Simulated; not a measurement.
# A breaking trace: 2-atom Cu bridge, between Cu (111) faces with adatoms, part 6 of 6

Aim: conductance and force as the electrodes are drawn apart.

DFT PBE, plane waves, PAW; relaxation of a junction, electrodes held but for their tips (the session's first sound run).

So far, conductance of the junction (G₀): step 3 (the open system, displacement 0 Å) 0.764; step 7 (displacement 0.7 Å) 0.653; step 9 (displacement 1.05 Å) 0.621; step 11 (displacement 1.4 Å) 0.503; step 13 (displacement 1.8 Å) 0.318.

## Step 16: Transmission between the leads, displacement 2.3 Å

This step: DFT PBE, plane waves, PAW; transmission of a junction between electrodes.

The transmission is computed for this geometry in the same way.

input.yaml

```yaml
crystal:
  lattice:
    - [7.7003928471, 0.0, 0.0]
    - [3.8501964236, 6.6687358247, 0.0]
    - [0.0, 0.0, 21.5116330186]
  atoms:
    - { symbol: Cu, position: [0.8333333333, 0.8333333333, 0.0] }
    - { symbol: Cu, position: [0.833333333, 0.166666667, 0.0] }
    - { symbol: Cu, position: [0.833333333, 0.5, 0.0] }
    - { symbol: Cu, position: [0.166666667, 0.833333333, 0.0] }
    - { symbol: Cu, position: [0.1666666667, 0.1666666667, 0.0] }
    - { symbol: Cu, position: [0.166666667, 0.5, 0.0] }
    - { symbol: Cu, position: [0.5, 0.833333333, 0.0] }
    - { symbol: Cu, position: [0.5, 0.166666667, 0.0] }
    - { symbol: Cu, position: [0.5, 0.5, 0.0] }
    - { symbol: Cu, position: [0.9444444443, 0.9444444443, 0.097425495] }
    - { symbol: Cu, position: [0.944444444, 0.277777778, 0.097425495] }
    - { symbol: Cu, position: [0.9444444443, 0.6111111113, 0.097425495] }
    - { symbol: Cu, position: [0.277777778, 0.944444444, 0.097425495] }
    - { symbol: Cu, position: [0.277777778, 0.277777778, 0.097425495] }
    - { symbol: Cu, position: [0.277777778, 0.611111111, 0.097425495] }
    - { symbol: Cu, position: [0.6111111113, 0.9444444443, 0.097425495] }
    - { symbol: Cu, position: [0.611111111, 0.277777778, 0.097425495] }
    - { symbol: Cu, position: [0.611111111, 0.611111111, 0.097425495] }
    - { symbol: Cu, position: [0.0555555557, 0.0555555557, 0.194850988] }
    - { symbol: Cu, position: [0.0555555557, 0.3888888887, 0.194850988] }
    - { symbol: Cu, position: [0.055555556, 0.722222222, 0.194850988] }
    - { symbol: Cu, position: [0.3888888887, 0.0555555557, 0.194850988] }
    - { symbol: Cu, position: [0.388888889, 0.388888889, 0.194850988] }
    - { symbol: Cu, position: [0.388888889, 0.722222222, 0.194850988] }
    - { symbol: Cu, position: [0.722222222, 0.055555556, 0.194850988] }
    - { symbol: Cu, position: [0.722222222, 0.388888889, 0.194850988] }
    - { symbol: Cu, position: [0.722222222, 0.722222222, 0.194850988] }
    - { symbol: Cu, position: [0.5, 0.5, 0.2847037852] }
    - { symbol: Cu, position: [0.5, 0.5, 0.4470592381] }
    - { symbol: Cu, position: [0.5, 0.5, 0.5529407619] }
    - { symbol: Cu, position: [0.5, 0.5, 0.7152962148] }
    - { symbol: Cu, position: [0.277777778, 0.277777778, 0.805149012] }
    - { symbol: Cu, position: [0.277777778, 0.611111111, 0.805149012] }
    - { symbol: Cu, position: [0.277777778, 0.944444444, 0.805149012] }
    - { symbol: Cu, position: [0.611111111, 0.277777778, 0.805149012] }
    - { symbol: Cu, position: [0.611111111, 0.611111111, 0.805149012] }
    - { symbol: Cu, position: [0.6111111113, 0.9444444443, 0.805149012] }
    - { symbol: Cu, position: [0.944444444, 0.277777778, 0.805149012] }
    - { symbol: Cu, position: [0.9444444443, 0.6111111113, 0.805149012] }
    - { symbol: Cu, position: [0.9444444443, 0.9444444443, 0.805149012] }
    - { symbol: Cu, position: [0.388888889, 0.388888889, 0.902574505] }
    - { symbol: Cu, position: [0.388888889, 0.722222222, 0.902574505] }
    - { symbol: Cu, position: [0.3888888887, 0.0555555557, 0.902574505] }
    - { symbol: Cu, position: [0.722222222, 0.388888889, 0.902574505] }
    - { symbol: Cu, position: [0.722222222, 0.722222222, 0.902574505] }
    - { symbol: Cu, position: [0.722222222, 0.055555556, 0.902574505] }
    - { symbol: Cu, position: [0.0555555557, 0.3888888887, 0.902574505] }
    - { symbol: Cu, position: [0.055555556, 0.722222222, 0.902574505] }
    - { symbol: Cu, position: [0.0555555557, 0.0555555557, 0.902574505] }
kpoints:
  mp_grid: { grid: [4, 4, 1] }
scf:
  occupations: { method: fermi_dirac, width: 0.1 }
hamiltonian:
  xc: pbe
output:
  transmission: { leads: [[40, 8]], e_range: [-0.5, 0.5], de: 0.035, kmesh: [4, 4] }
  write_potential: true
  write_density: true
  volumetric_format: npy
```

The run is started by

```console
dft run input.yaml --threads 16 --pin off --max-ram 61440MiB --backend cuda --events-out ev --progress --plain --runs-dir out --max-vram 78GiB
```

Numbers of over 12 decimals in the logs are rounded to 6 here.

Output:

```text
[...]
GPU FFT provider: cuFFT
GPU libraries: cuBLAS 13.8.1, cuFFT 12.4.0, cuSOLVER 12.3.2
[...]
Crystal: 49 atoms, lattice volume = 1104.663 Å³
Basis set: ecut = 420 eV, 21569 PW (Γ)
Bands: 559, of which v1, the nominal top of the filled ones, is band 466 counted from 1 (465 counted from 0)
Symmetry: 12 space group operations
[...]
k-points: 4 of 16
[...]
--- Transmission ---
  basis      : 451 plane waves across, 27 finite elements along
  points     : 4, standing for a mesh of 4 x 4
  on the GPU : 4 of these points
[...]
filled         : 35.3 meV under the level at which it is neutral
    channels       : 7.125000e0 a spin
[...]
junction   : crystal 0 to crystal 0, 0.35 to 19.77 Å
    transmission   : 1.297110e-1 a spin
[...]
resistance     : 4.3389e-2 Ω µm² beyond half of each lead's own
[key lines of the parts left out:]
SCF converged after 20 iterations
Free energy (F): -324619.035635 eV
Fermi energy:    6.551304 eV
```

Run time: 35 s. Hardware: 1 × NVIDIA GB200 with 16 threads of Arm Neoverse V2, shared host; peak memory 5.1 GiB; 4.1 min of CPU time.

The conductance is 0.150 G₀. The conductance is 0.47 times that of the last run that gave one. The lead's Hamiltonian steps by 51.1 meV, which the program calls too much for a lead. The largest term of the program's error estimate is 50 %, from the steps of its leads' Hamiltonians or their offsets.

## Step 17: Comparing the runs

Times are for 1 × NVIDIA GB200 with 16 threads of Arm Neoverse V2, shared host. Results by setting:

```tsv
no.	displacement (Å)	conductance at 300 K (G₀)	time	memory (GiB)
1	0	0.7643	57 s	5.1
2	0.35	0.7084	60 s	5.1
3	0.7	0.6531	70 s	5.1
4	1.05	0.6211	67 s	5.1
5	1.4	0.5028	30 s	5.1
6	1.8	0.3176	30 s	5.2
7	2.3	0.1496	35 s	5.1
```

The runs together. The transmission by energy, zero at the Fermi level:

```tsv
energy (eV)	0	0.35	0.7	1.4	1.8	2.3
-0.500	1.36	2.19	1.26	0.953	0.695	0.260
-0.430	0.988	0.883	0.544	2.22	1.22	1.81
-0.360	0.940	0.903	0.634	0.238	0.0885	0.0608
-0.290	0.933	0.923	0.822	0.511	0.275	0.127
-0.220	0.929	0.929	0.880	0.615	0.348	0.155
-0.150	0.923	0.933	0.905	0.669	0.391	0.176
-0.080	0.870	0.921	0.923	0.687	0.397	0.165
-0.045	0.939	0.867	0.742	0.518	0.309	0.141
-0.010	0.807	0.703	0.636	0.497	0.308	0.130
0.060	0.605	0.591	0.578	0.485	0.324	0.160
0.130	0.571	0.570	0.564	0.488	0.334	0.176
0.200	0.566	0.567	0.566	0.507	0.374	0.207
0.270	0.570	0.574	0.583	0.519	0.395	0.232
0.340	0.593	0.625	0.615	0.571	0.420	0.261
0.410	0.645	0.614	0.615	0.573	0.470	0.291
0.480	0.749	0.875	0.907	0.886	0.538	0.341
```

## Step 18: Summary of results

| Item | Value |
| --- | --- |
| conductance at 0 Å | 0.764 G₀ |
| conductance at 0.35 Å | 0.708 G₀ |
| conductance at 0.7 Å | 0.653 G₀ |
| conductance at 1.05 Å | 0.621 G₀ |
| conductance at 1.4 Å | 0.503 G₀ |
| conductance at 1.8 Å | 0.318 G₀ |
| conductance at 2.3 Å | 0.150 G₀ |
| largest mean force between two steps, from the relaxed energies | 1.23 nN |

Along the trace the conductance goes from 0.764 G₀ to 0.150 G₀. The mean force, from the relaxations' energies at zero smearing, peaks at 1.23 nN between 1.05 and 1.4 Å, and it has not fallen to half of that by the last step, so the contact still bears load. From the first step to the last, the distance that grows most is that between a tip atom and the bridge, from 2.42 to 3.49 Å. Only 4 atoms are free. On the relaxations' thin mesh such forces are good to some tenths of a nN. Each step is relaxed from the one before without thermal motion; a real trace also samples thermal rearrangements. Transport is coherent and elastic here: the atoms are frozen, so scattering by vibrations plays no part. In 7 runs the program finds the step of the lead's Hamiltonian too large, so longer leads may change the transmission. One term of the program's error estimate for a conductance, of a junction or of the perfect wire, reaches 50 % in this session. A cell with an odd number of electrons ran without spin; a level of the scatterer near the Fermi level could split if spin were allowed.

[Logs are printed without paths, hosts, clocks, repeated set-up lines and the standing remarks that a program may print on its own settings, such as how far it seeks lower states.]

[Hosts, paths, dates, database ids (printed as entryN), source tags and the programs' standing remarks are cut or masked in the printed files.]
